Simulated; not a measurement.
# Simulated STM of Rh(100)-c(2x2)-Sb, hollow site, part 2 of 2

What would an STM show on Rh(100)-c(2x2)-Sb, hollow site at several biases?

Plane-wave DFT, PBE-D3(BJ), built-in PAW (the session's first sound run).

So far, work function, upper face (eV): step 2 (relaxation) 4.45; step 3 (images and spectra) 4.44.

## Step 4: Another functional: hamiltonian.xc = "r2scan"

This step: plane-wave DFT, r2SCAN, built-in PAW; Tersoff-Hamann images, but for the change named below.

The geometry is kept and the functional is r2SCAN; other changes against the main runs: but for the change named below files, cutoff 420 → 500 and no dispersion term, which doesn't act on the electrons.

Input file input.yaml:

```yaml
crystal:
  lattice:
    - [3.8, 0.0, 0.0]
    - [0.0, 3.8, 0.0]
    - [0.0, 0.0, 24.8452142084]
  atoms:
    - { symbol: Rh, position: [0.0, 0.5, 0.3421182015] }
    - { symbol: Rh, position: [0.5, 0.0, 0.3421182015] }
    - { symbol: Rh, position: [0.0, 0.0, 0.4185916818] }
    - { symbol: Rh, position: [0.5, 0.5, 0.4185916818] }
    - { symbol: Rh, position: [0.0, 0.5, 0.4961884385] }
    - { symbol: Rh, position: [0.5, 0.0, 0.4937399463] }
    - { symbol: Rh, position: [0.0, 0.0, 0.5713246852] }
    - { symbol: Rh, position: [0.5, 0.5, 0.5713246852] }
    - { symbol: Sb, position: [0.5, 0.0, 0.6454737428] }
kpoints:
  mp_grid: { grid: [16, 16, 1] }
hamiltonian:
  xc: r2scan
scf:
  occupations: { method: fermi_dirac, width: 0.05 }
  convergence: { dr2_threshold: 1.0e-09 }
  n_extra_bands: 20
efield:
  axis: 3
  dipole_correction: true
  ramp_position: 0.97
  ramp_width: 0.06
output:
  band_densities: [{ e_range: [-1.0, 0] }, { e_range: [0, 1.0] }]
  write_potential: true
  write_density: true
  volumetric_format: npy
```

On the command line:

```bash
> dft run input.yaml --threads 4 --pin off --max-ram 6144MiB --backend cpu --events-out ev --progress --plain --runs-dir out
```

It took 93 s on 4 threads of Intel Xeon Platinum 8488C (Sapphire Rapids), shared host; peak memory 3 GiB; 6.1 min of CPU time.

Numbers from this step:

```yaml
energy_at_zero_smearing: -57819.0847 eV
work_function_upper_face: 4.598 eV
work_function_lower_face: 5.032 eV
dipole_along_the_normal: 0.03462 e·Å
decay_constant_at_minus_1_v: 1.236 Å⁻¹
decay_constant_at_plus_1_v: 1.134 Å⁻¹
step_between_the_vacuum_levels: -0.4339 eV
```

Tip height over the top atom over a1 and a2. Constant current at the density 1.516e-04 e/Å^3, sample bias -1 V.

Values in Å, 12 rows by 16 columns, each cell a mean:
```
2.89 2.92 2.99 3.07 3.14 3.19 3.23 3.26 3.26 3.25 3.22 3.17 3.11 3.03 2.96 2.90
2.85 2.88 2.95 3.03 3.10 3.16 3.20 3.22 3.22 3.21 3.18 3.13 3.07 2.99 2.92 2.86
2.77 2.81 2.88 2.95 3.03 3.08 3.13 3.15 3.15 3.14 3.11 3.06 2.99 2.92 2.84 2.78
2.67 2.71 2.78 2.86 2.93 2.99 3.04 3.06 3.07 3.05 3.02 2.97 2.90 2.82 2.74 2.68
2.56 2.60 2.67 2.75 2.83 2.89 2.93 2.96 2.96 2.95 2.91 2.86 2.79 2.71 2.63 2.57
2.49 2.53 2.60 2.69 2.76 2.83 2.87 2.90 2.90 2.89 2.85 2.80 2.73 2.65 2.57 2.51
2.51 2.55 2.62 2.71 2.78 2.84 2.89 2.91 2.92 2.91 2.87 2.82 2.75 2.67 2.59 2.53
2.60 2.64 2.71 2.79 2.87 2.93 2.97 3.00 3.00 2.99 2.95 2.90 2.83 2.75 2.67 2.61
2.71 2.75 2.82 2.90 2.97 3.03 3.08 3.10 3.11 3.09 3.06 3.01 2.94 2.86 2.79 2.73
2.80 2.84 2.91 2.99 3.06 3.12 3.16 3.18 3.19 3.17 3.14 3.09 3.03 2.95 2.87 2.82
2.87 2.90 2.97 3.05 3.12 3.18 3.22 3.24 3.24 3.23 3.20 3.15 3.09 3.01 2.94 2.88
2.89 2.93 3.00 3.07 3.14 3.20 3.24 3.26 3.27 3.25 3.22 3.18 3.11 3.04 2.97 2.91
```
Columns: a1 from 0 to 0.967; rows upwards: a2 from 0 to 0.967.

Tip height over the top atom over a1 and a2. Constant current at the density 1.867e-04 e/Å^3, sample bias +1 V.

Ten even steps from '_' (2.70 Å) to '@' (3.21 Å), each cell a mean:
```
====++++++****##%%%%%%@@@@@@@@@@@@@@@@@@%%%%%%##****++++++==
======++++****####%%%%@@@@@@@@@@@@@@@@@@%%%%####****++++====
========++++****####%%%%@@@@@@@@@@@@@@%%%%####****++++======
------====++++****####%%%%%%%%%%%%%%%%%%####****++++====----
--------====++++****######%%%%%%%%%%######****++++====------
::::::----====++++******##############******++++====----::::
....::::::----====++++******************++++====----::::::..
........::::----====++++++++******++++++++====----::::......
______....::::----======++++++++++++++======----::::....____
________....::::------==================------::::....______
__________....::::----==================----::::....________
________....::::------==================------::::....______
______......::::----======++++++++++======----::::......____
____......::::--======++++++++++++++++++======--::::......__
......::::----====++++******************++++====----::::....
::::::::----====++++******##########******++++====----::::::
::------====++++****########%%%%%%########****++++====------
------====++++****####%%%%%%%%%%%%%%%%%%####****++++====----
========++++****####%%%%%%@@@@@@@@@@%%%%%%####****++++======
======++++****####%%%%@@@@@@@@@@@@@@@@@@%%%%####****++++====
======++++****##%%%%%%@@@@@@@@@@@@@@@@@@%%%%%%##****++++====
====++++++**####%%%%%%@@@@@@@@@@@@@@@@@@%%%%%%####**++++++==
```
Columns: a1 from 0 to 0.967; rows upwards: a2 from 0 to 0.967.

The work function comes to 4.60 eV, +0.16 eV from the first level.

## Step 5: Another functional: hamiltonian.xc = "lda"

This step: plane-wave DFT, LDA, built-in PAW; Tersoff-Hamann images, but for the change named below.

The geometry is kept and the functional is LDA; other changes against the main runs: but for the change named below files and no dispersion term, which doesn't act on the electrons.

input.yaml, as its differences from that of step 4:

```diff
@@ -18,3 +18,3 @@
 hamiltonian:
-  xc: r2scan
+  xc: lda
 scf:
```

Run time: 41 s. Hardware: 4 threads; peak memory 2 GiB.

Numbers from this step:

| Property | Result |
| --- | --- |
| energy at zero smearing | -56561.9908 eV |
| work function, upper face | 4.680 eV |
| work function, lower face | 5.419 eV |
| dipole along the normal | 0.05899 e·Å |
| decay constant at -1 V | 1.225 Å⁻¹ |
| decay constant at +1 V | 1.115 Å⁻¹ |
| step between the vacuum levels | -0.7392 eV |

Tip height over the top atom over a1 and a2. Constant current at the density 1.941e-04 e/Å^3, sample bias -1 V.

Ten even steps from '0' (2.48 Å) to '9' (3.27 Å):
```
555667788999999999988776655
555667788999999999988776655
455566788899999999888766555
445566778889999998887766554
444556677888899888877665544
334455667788888888776655443
333445566777888877766554433
223344556677777777665544332
122234455666677666655443222
111223445556666665554432211
001122344555555555544322110
000112334455555555443321100
000112234445555554443221100
000112234445555554443221100
000112334455555555443321100
001122344555555555544322110
111223445556666665554432211
122234455666677666655443222
223344556677777777665544332
333445566777888877766554433
334455667788888888776655443
444556677888899888877665544
445566778889999998887766554
455566788899999999888766555
555667788999999999988776655
555667788999999999988776655
555667788999999999988776655
```
Columns: a1 from 0 to 0.963; rows upwards: a2 from 0 to 0.963.

Tip height over the top atom over a1 and a2. Constant current at the density 2.534e-04 e/Å^3, sample bias +1 V.

Ten even steps from '_' (2.73 Å) to '@' (3.20 Å):
```
====++++****####%%%%@@@@@@@@@@@@@@@@%%%%####****++++==
======++++**####%%%%@@@@@@@@@@@@@@@@%%%%####**++++====
======++++****##%%%%%%@@@@@@@@@@@@%%%%%%##****++++====
--======++++**####%%%%%%@@@@@@@@%%%%%%####**++++======
------====++****####%%%%%%%%%%%%%%%%####****++====----
--------==++++****######%%%%%%%%######****++++==------
::::::----==++++****################****++++==----::::
..::::::----==++++********####********++++==----::::::
......::::----====++++************++++====----::::....
__......::::----====++++++++++++++++====----::::......
______....::::----====++++++++++++====----::::....____
________....::------================------::....______
________....::::----================----::::....______
________....::::----================----::::....______
________....::------================------::....______
______....::::----====++++++++++++====----::::....____
__......::::----====++++++++++++++++====----::::......
......::::----====++++************++++====----::::....
..::::::----==++++********####********++++==----::::::
::::::----==++++****################****++++==----::::
--------==++++****######%%%%%%%%######****++++==------
------====++****####%%%%%%%%%%%%%%%%####****++====----
--======++++**####%%%%%%@@@@@@@@%%%%%%####**++++======
======++++****##%%%%%%@@@@@@@@@@@@%%%%%%##****++++====
======++++**####%%%%@@@@@@@@@@@@@@@@%%%%####**++++====
====++++****####%%%%@@@@@@@@@@@@@@@@%%%%####****++++==
====++++****####%%%%@@@@@@@@@@@@@@@@%%%%####****++++==
```
Columns: a1 from 0 to 0.963; rows upwards: a2 from 0 to 0.963.

The work function comes to 4.68 eV, +0.24 eV from the first level.

## Step 6: The same run with other settings

This step: plane-wave DFT, PBE-D3(BJ), built-in PAW; Tersoff-Hamann images.

A run with a changed input: it repeats the earlier run that gave the images with kpoints.mp_grid.grid from [16, 16, 1] to [4, 4, 1]; its output block differs too.

input.yaml, as its differences from that of step 5:

```diff
@@ -16,5 +16,6 @@
 kpoints:
-  mp_grid: { grid: [16, 16, 1] }
+  mp_grid: { grid: [4, 4, 1] }
 hamiltonian:
-  xc: lda
+  xc: pbe
+  dispersion: d3bj
 scf:
```

It took 5.2 s on 4 threads; peak memory 0.99 GiB; 19 s of CPU time.

```
                                  quantity  this run  earlier run  difference
            work function, upper face (eV)     4.355        4.436      -0.080
            work function, lower face (eV)     5.051        5.031       0.019
             dipole along the normal (e·Å)   0.05549      0.04754      0.0079
              decay constant at -1 V (Å⁻¹)     1.224        1.189       0.035
corrugation at -1 V, setpoint from 3 Å (Å)     1.002       0.8717        0.13
              decay constant at +1 V (Å⁻¹)     1.036        1.071      -0.036
corrugation at +1 V, setpoint from 3 Å (Å)    0.5824       0.5518       0.031
```

What moves beyond 0.01 in its unit (for the dipole 0.5 % and 5e-5 e·Å, for corrugations under 0.1 Å a tenth of their size): dipole along the normal (+0.00794 e·Å), corrugation at -1 V, setpoint from 3 Å (+0.13 Å), work function, upper face (-0.0805 eV), decay constant at +1 V (-0.036 Å⁻¹) and decay constant at -1 V (+0.0348 Å⁻¹), among others.

The change shows in the results, which are not taken further.

## Step 7: A changed input

Another changed input: it repeats the earlier run that gave the images with efield.dipole_correction from true to false and efield.amplitude to 0.1; its output block differs too.

input.yaml, as its differences from that of step 6:

```diff
@@ -16,3 +16,3 @@
 kpoints:
-  mp_grid: { grid: [4, 4, 1] }
+  mp_grid: { grid: [16, 16, 1] }
 hamiltonian:
@@ -26,5 +26,6 @@
   axis: 3
-  dipole_correction: true
+  dipole_correction: false
   ramp_position: 0.97
   ramp_width: 0.06
+  amplitude: 0.1
 output:
```

Wall time 40 s (4 threads); peak memory 2 GiB; 2.6 min of CPU time.

```
                                  quantity  this run  earlier run  difference
             dipole along the normal (e·Å)    0.2298      0.04754        0.18
              decay constant at -1 V (Å⁻¹)     1.266        1.189       0.077
corrugation at -1 V, setpoint from 3 Å (Å)    0.8514       0.8717      -0.020
              decay constant at +1 V (Å⁻¹)     1.160        1.071       0.088
corrugation at +1 V, setpoint from 3 Å (Å)    0.5464       0.5518     -0.0053
```

The applied field differs between the two, so the dipoles differ in any case.

With the dipole correction off, the periodic images add a field of their own to the typed one.

Besides the dipole, what moves beyond 0.01 in its unit (for the dipole 0.5 % and 5e-5 e·Å, for corrugations under 0.1 Å a tenth of their size): decay constant at +1 V (+0.0882 Å⁻¹), decay constant at -1 V (+0.0767 Å⁻¹) and corrugation at -1 V, setpoint from 3 Å (-0.0203 Å).

These numbers are not those of the isolated slab.

## Step 8: Outcome

| Property | Result |
| --- | --- |
| work function | 4.44 eV |
| filled states, sample bias -0.3 V, setpoint the mean density at 3 Å | corrugation 0.87 Å, highest over Sb |
| filled states, sample bias -0.3 V, setpoint the mean density at 5 Å | corrugation 0.24 Å, highest over Sb |
| filled states, sample bias -1 V, setpoint the mean density at 3 Å | corrugation 0.87 Å, highest over Sb |
| filled states, sample bias -1 V, setpoint the mean density at 5 Å | corrugation 0.23 Å, highest over Sb |
| filled states, sample bias -2 V, setpoint the mean density at 3 Å | corrugation 0.91 Å, highest over Sb |
| filled states, sample bias -2 V, setpoint the mean density at 5 Å | corrugation 0.24 Å, highest over Sb |
| empty states, sample bias +0.3 V, setpoint the mean density at 3 Å | corrugation 0.68 Å, highest over Sb |
| empty states, sample bias +0.3 V, setpoint the mean density at 5 Å | corrugation 0.20 Å, highest over Sb |
| empty states, sample bias +1 V, setpoint the mean density at 3 Å | corrugation 0.55 Å, highest over Sb |
| empty states, sample bias +1 V, setpoint the mean density at 5 Å | corrugation 0.14 Å, highest over Sb |
| empty states, sample bias +2 V, setpoint the mean density at 3 Å | corrugation 0.42 Å, highest over Sb |
| empty states, sample bias +2 V, setpoint the mean density at 5 Å | corrugation 0.084 Å, highest over Sb |

In words: The bright spots lie over Sb in the filled states and over Sb in the empty states, with corrugations from 0.084 to 0.91 Å. Between 3 and 5 Å the density falls as exp(−2κz) with κ from 0.97 to 1.22 Å⁻¹, so the current drops by a factor of 6.9 to 12 per ångström. The Tersoff-Hamann model takes an s-wave tip and leaves out forces between tip and sample. The in-plane cell was held at the value typed in, not relaxed. Spin-orbit coupling is left out, which matters for the bands of elements this heavy.

[Logs are printed without paths, hosts, clocks, repeated set-up lines and the standing remarks that a program may print on its own settings, such as how far it seeks lower states.]

[Hosts, paths, dates, database ids (printed as entryN), source tags and the programs' standing remarks are cut or masked in the printed files.]
